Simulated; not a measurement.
# Is the response still linear at 0.35 V/Å? 1T-HfSSe 5 layers, AA

The dipole of a slab grows in proportion to a weak field along its normal. Does the weak-field slope carry to a strong field?

How it was computed: unnamed code, plane waves with PAW datasets (the program's set soft_2), PBE-D3(BJ); atoms held at their relaxed places, 18 Å of vacuum, dipole correction, cell area 11.63 Å², 18×18 k-points, smearing 0.02585 eV. Without field the slab has a gap of 0.56 eV.

```
  run  field (V/Å)  dipole (e·Å)
run 1        −0.10      −0.16527
run 2         0.00      −0.00408
run 3         0.10       0.15745
run 4         0.35             ?
```

Q: Estimate the withheld value from the rows shown.

A least-squares line through the 3 rows shown has slope 1.613600 and intercept −0.003967; no row lies more than 0.00011 e·Å off it. A perfect conductor with that slope would be 180.95 × 1.61360 / 11.63 = 25.11 Å thick. At 0.35 it gives 1.613600 × 0.35 + (−0.003967) = 0.56079 e·Å, beyond the rows fitted. Rounding and scatter of the rows alone allow about ±0.00040 e·Å there.

The run itself gives 0.59978 e·Å: a miss of +0.03899 e·Å. That is 6.9 % of the induced dipole, a departure from the straight line; meanwhile the gap has gone from 0.56 eV to under 0.05 eV.

**Limits.** Ions are held, so this is the electronic response. Of the series that stay linear within 1 %, this collection keeps about one in seven, and it keeps all that bend. Spin-orbit coupling is left out, which changes the bands of elements this heavy.

Measured cost of this study's runs, whether or not they are used above (PBE-D3(BJ), HfSeS, 15 atoms, cutoff 420 eV), all on 4 threads of Intel Xeon Platinum 8488C (Sapphire Rapids), shared host:

| run | k-mesh | runs | wall time |
| --- | --- | --- | --- |
| cell relaxation | 12×12×1 | 1 | 18 min |
| SCF, bands and DOS | 18×18×1 | 2 | 2.8 to 4.1 min each |
| SCF and bands | 18×18×1 | 4 | 2.4 to 3.3 min each |

[Logs are printed without paths, hosts, clocks, repeated set-up lines and the standing remarks that a program may print on its own settings, such as how far it seeks lower states.]
